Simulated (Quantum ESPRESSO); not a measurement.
# The (110) face of zinc-blende AlP (14-atom slab): surface electronic structure, part 5 of 5

Wanted: the bands by layer, the work function or ionisation potential, and valence spectra of the (110) face of zinc-blende AlP (14-atom slab).

Quantum ESPRESSO 7.5; DFT, PBEsol, plane waves, ultrasoft GBRV pseudopotentials, scalar-relativistic.

So far, gap on the k-mesh (eV): step 2 (relaxing the atoms) 0.935; step 3 (self-consistent run) 0.936.

### Step 6. Bands by layer (continued)

A(k,E), top over k along the path and E. Zero: valence-band maximum.

Ten even steps from '_' (0.01 eV⁻¹) to '@' (3.25 eV⁻¹), each cell a mean:
```
----------==++==**++++++**##**====++++++**%%====++++++++++++++====--====--
----::::::::==++++++++++==--==++****++**####++======++++**++--::::::::::--
::::--====------------------==----==++======++++------====::::::----::::::
======--==++++++==--::----==----==--==++==::::::----------==++++==--======
----------....::::------========++====------------........____::::--------
......__..--::..::::::::::::::::::::::..________..::----------::____......
....::--::________..........__________________________________::--::......
::::..____________________________________________________________..::::::
__________________________________________________________________________
..............::--++++++++==----::::..::::::::::::::::::::::::............
----------====--++==----==++####%%%%%%##**++++==========------------------
++++++++======++--==--==----==**##%%@@@@##--======------==========++++++++
============++====++++++++++==--::..__..==**--::--====--------==------====
::::::::--==----==::::::..::::::......____..==--....::======----====--::::
==--::::====++==----------::......::::::--::__::====--::::::----::::----==
____::====--............__..................--::__________________________
::----::::..................................::--==::__________________..::
**++====--::::::::....::::::::....::::::::::::--====++++====++++**######**
......________....................................::--------------........
______________________________________________________......______________
__________________________________________________________________________
__________________________________________________________________________
```
Columns: k along the path (Å⁻¹) from 0 to 2.78 (not evenly spaced); rows upwards: E (eV) from -7.27 to 5.39.

A(k,E), middle over k along the path and E. Zero: valence-band maximum.

Ten even steps from '0' (0.02 eV⁻¹) to '9' (6.02 eV⁻¹), each cell a mean:
```
2222232343335764334345434554445432222
2211113444443224555555322234552222222
1122233343332222222233443334321122211
2222344421112333323442223332235322222
2334321012222222333210000000000333332
2220010010110011100000000000000001222
0001000001111100000000000000000000000
0000000000000000000000000000000000000
0000000000000000000000000000000000000
0000000124444321100000000000000000000
0000112332223455654444322222111000000
1111333322222233479853454333444322221
4345333323334434310145112432222343334
6754343232211222111001420013333347876
2212334322222100001111024333334331112
0023221111110000011111100010000000000
2211111111111101111111331100000000012
3333322111111221100011236433333334543
2211011111221112222221100233333432222
0000000000000000000000000001110000000
0000000000000000000000000000000000000
0000000000000000000000000000000000000
```
Columns: k along the path (Å⁻¹) from 0 to 2.78 (not evenly spaced); rows upwards: E (eV) from -7.27 to 5.39.

Peaks of A(k,E) at the labelled points: for each region the eleven nearest the zero at most, each over 6 % of that point's highest, and the highest may be left out; weight and spread sum the levels within three half widths or 0.3 eV, so near peaks share levels. Peaks of the spectral function, the first 40 of 132 rows:

| point | weight on | E (eV) | A (1/eV) | weight near the peak | rms spread of levels (eV) |
| --- | --- | --- | --- | --- | --- |
| X | total | -2.29 | 6.847 | 4 | 0.142 |
| X | total | -2.09 | 8.198 | 4 | 0.175 |
| X | total | -1.77 | 7.437 | 3 | 0.141 |
| X | total | -1.39 | 5.985 | 3 | 0.117 |
| X | total | -1.27 | 6.351 | 3 | 0.117 |
| X | total | -1.13 | 5.661 | 3 | 0.117 |
| X | total | -0.63 | 4.719 | 2 | 0.122 |
| X | total | -0.39 | 4.601 | 2 | 0.122 |
| X | total | 0.93 | 4.194 | 1 | 0 |
| X | total | 1.41 | 4.271 | 1 | 0 |
| X | total | 2.05 | 4.397 | 1 | 0 |
| X | top | -2.29 | 0.893 | 0.52 | 0.139 |
| X | top | -2.07 | 1.407 | 0.722 | 0.18 |
| X | top | -1.75 | 2.254 | 0.621 | 0.04 |
| X | top | -1.39 | 2.507 | 1.168 | 0.113 |
| X | top | -1.27 | 2.526 | 1.168 | 0.113 |
| X | top | -1.13 | 1.87 | 1.168 | 0.113 |
| X | top | -0.63 | 2.125 | 0.875 | 0.122 |
| X | top | -0.39 | 1.884 | 0.875 | 0.122 |
| X | top | 0.93 | 1.577 | 0.378 | 0 |
| X | top | 1.41 | 1.781 | 0.426 | 0 |
| X | top | 2.05 | 0.669 | 0.137 | 0 |
| X | middle | -2.41 | 4.927 | 3.238 | 0.199 |
| X | middle | -2.29 | 5.061 | 2.96 | 0.141 |
| X | middle | -2.11 | 5.571 | 2.14 | 0.098 |
| X | middle | -1.79 | 3.008 | 1.355 | 0.145 |
| X | middle | -1.13 | 1.922 | 0.664 | 0.106 |
| X | middle | -0.63 | 0.468 | 0.249 | 0.109 |
| X | middle | -0.39 | 0.832 | 0.249 | 0.109 |
| X | middle | 0.93 | 1.04 | 0.245 | 0 |
| X | middle | 1.41 | 0.709 | 0.147 | 0 |
| X | middle | 2.05 | 3.059 | 0.726 | 0 |
| X | middle | 2.49 | 2.649 | 1.056 | 0.11 |
| Γ | total | -2.39 | 4.742 | 1 | 0 |
| Γ | total | -1.99 | 9.134 | 4 | 0.107 |
| Γ | total | -1.87 | 7.753 | 4 | 0.107 |
| Γ | total | -1.29 | 5.2 | 2 | 0.106 |
| Γ | total | -1.07 | 5.943 | 4 | 0.188 |
| Γ | total | -0.91 | 6.41 | 3 | 0.12 |
| Γ | total | -0.79 | 5.98 | 3 | 0.12 |

States with weight above 0.08 nearest the zero at X of the zone, within the window kept, -5.7 to 5.4 eV (levels that the program groups as degenerate share a row):

| E (eV) | weight, total | weight, top | weight, middle |
| --- | --- | --- | --- |
| -1.81 | 1.00 | 0.29 | 0.42 |
| -1.73 | 1.00 | 0.33 | 0.34 |
| -1.41 | 1.00 | 0.45 | 0.10 |
| -1.27 | 1.00 | 0.42 | 0.16 |
| -1.12 | 1.00 | 0.30 | 0.40 |
| -0.63 | 1.00 | 0.47 | 0.07 |
| -0.39 | 1.00 | 0.41 | 0.18 |
| 0.94 | 1.00 | 0.38 | 0.24 |
| 1.40 | 1.00 | 0.43 | 0.15 |
| 2.05 | 1.00 | 0.14 | 0.73 |

States with weight above 0.08 nearest the zero at Γ of the zone, within the window kept, -5.7 to 5.4 eV (levels that the program groups as degenerate share a row):

| E (eV) | weight, total | weight, top | weight, middle |
| --- | --- | --- | --- |
| -1.29 | 1.00 | 0.32 | 0.35 |
| -1.08 | 1.00 | 0.31 | 0.38 |
| -0.92 | 1.00 | 0.34 | 0.31 |
| -0.78 | 1.00 | 0.26 | 0.47 |
| -0.37 | 1.00 | 0.34 | 0.32 |
| -0.22 | 1.00 | 0.35 | 0.30 |
| -0.13 | 1.00 | 0.25 | 0.50 |
| -0.11 | 1.00 | 0.38 | 0.24 |
| 0.00 | 1.00 | 0.17 | 0.65 |
| 1.63 | 1.00 | 0.26 | 0.47 |

States with weight above 0.08 nearest the zero at Y of the zone, within the window kept, -5.7 to 5.4 eV (levels that the program groups as degenerate share a row):

| E (eV) | weight, total | weight, top | weight, middle |
| --- | --- | --- | --- |
| -1.14 | 1.00 | 0.21 | 0.58 |
| -1.11 | 1.00 | 0.37 | 0.27 |
| -1.00 | 1.00 | 0.34 | 0.32 |
| -0.99 | 1.00 | 0.31 | 0.37 |
| -0.95 | 1.00 | 0.27 | 0.46 |
| -0.88 | 1.00 | 0.27 | 0.46 |
| -0.76 | 1.00 | 0.38 | 0.23 |
| -0.71 | 1.00 | 0.30 | 0.40 |
| -0.47 | 1.00 | 0.40 | 0.19 |
| -0.32 | 1.00 | 0.39 | 0.22 |

States with weight above 0.08 nearest the zero at S of the zone, within the window kept, -5.7 to 5.4 eV (levels that the program groups as degenerate share a row):

| E (eV) | weight, total | weight, top | weight, middle |
| --- | --- | --- | --- |
| -2.17 | 1.00 | 0.28 | 0.43 |
| -1.89 | 1.00 | 0.37 | 0.27 |
| -1.58 | 1.00 | 0.30 | 0.40 |
| -1.32 | 1.00 | 0.27 | 0.46 |
| -1.09 | 1.00 | 0.14 | 0.71 |
| -1.01 | 1.00 | 0.32 | 0.37 |
| -0.90 | 1.00 | 0.40 | 0.20 |
| -0.42 | 1.00 | 0.37 | 0.26 |
| -0.25 | 1.00 | 0.39 | 0.22 |
| 2.12 | 1.00 | 0.39 | 0.22 |

### Step 7. What came out

```yaml
ionisation_potential: 5.71 eV
electron_affinity_kohn_sham: 4.77 eV
```

The valence top of the (110) face of zinc-blende AlP (14-atom slab) lies 5.71 eV below the vacuum and the lowest empty level 4.77 eV. The gap on the path is indirect, from Γ to X. No level with weight over 0.3 between −3.0 and 3.0 eV at the labelled points has over 36 % of its weight in the top region and under 6 % in the middle, the test used here for a surface state; levels near these limits can still be surface states of a thicker slab. At 21.2 eV the valence spectrum has its highest listed peaks within 10.8 eV at 0.4 eV (P 3p), 1.2 eV (P 3p), 1.9 eV (P 3p) and 4.9 eV (P 3p). At 1486.7 eV the valence spectrum has its highest listed peaks within 11.4 eV at 1.2 eV (P 3p), 1.9 eV (P 3p), 2.9 eV (mixed, P 3p leading), 4.8 eV (Al 3s) and 9.5 eV (P 3s). The shell named is the one with most of the intensity, cross sections included, not always the one with most states there. In the main run, from 1486.7 eV towards hard X-rays the P 3s share grows by 17 points, as its cross section falls more slowly with photon energy than those of the shells it gains on. The slab's own atoms span 12.0 Å, so bulk bands appear as a few quantum-well levels, and states of the two faces can mix. The affinity uses the Kohn–Sham gap, which is too small, so the true affinity is lower and the true ionisation potential usually higher.

Wall times in the study that this comes from, which may hold more runs than are used here (PBEsol, AlP, 14 atoms, cutoff 544.2 eV), on shared hosts:

| program | run | k-mesh | hardware | wall time |
| --- | --- | --- | --- | --- |
| Quantum ESPRESSO's pw.x | relaxation of atoms | 6×4×1 | 4 MPI ranks of Arm Neoverse V1 | 24 min |
| Quantum ESPRESSO's pw.x | SCF | 8×6×1 | 4 MPI ranks of Arm Neoverse V1 | 3 min |
| Quantum ESPRESSO's pp.x and average.x | post-processing | 8×6×1 | 1 thread of Arm Neoverse V1 | 2.7 s |
| Quantum ESPRESSO's projwfc.x | projections | 8×6×1 | 4 MPI ranks of Arm Neoverse V1 | 2.5 s |
| Quantum ESPRESSO's pw.x | bands at fixed density | – | 4 MPI ranks of Arm Neoverse V1 | 6.1 min |

Each time is that of one step. Some steps read the files of earlier runs, which need not all be listed here.

[Logs are printed without paths, hosts, clocks, repeated set-up lines and the standing remarks that a program may print on its own settings, such as how far it seeks lower states.]

[Hosts, paths, dates, database ids (printed as entryN), source tags and the programs' standing remarks are cut or masked in the printed files.]

[Maps of the electrostatic potential energy from the unnamed code leave out the sawtooth potential of an applied field or a dipole correction, so their vacuum need not be flat; work functions include it.]
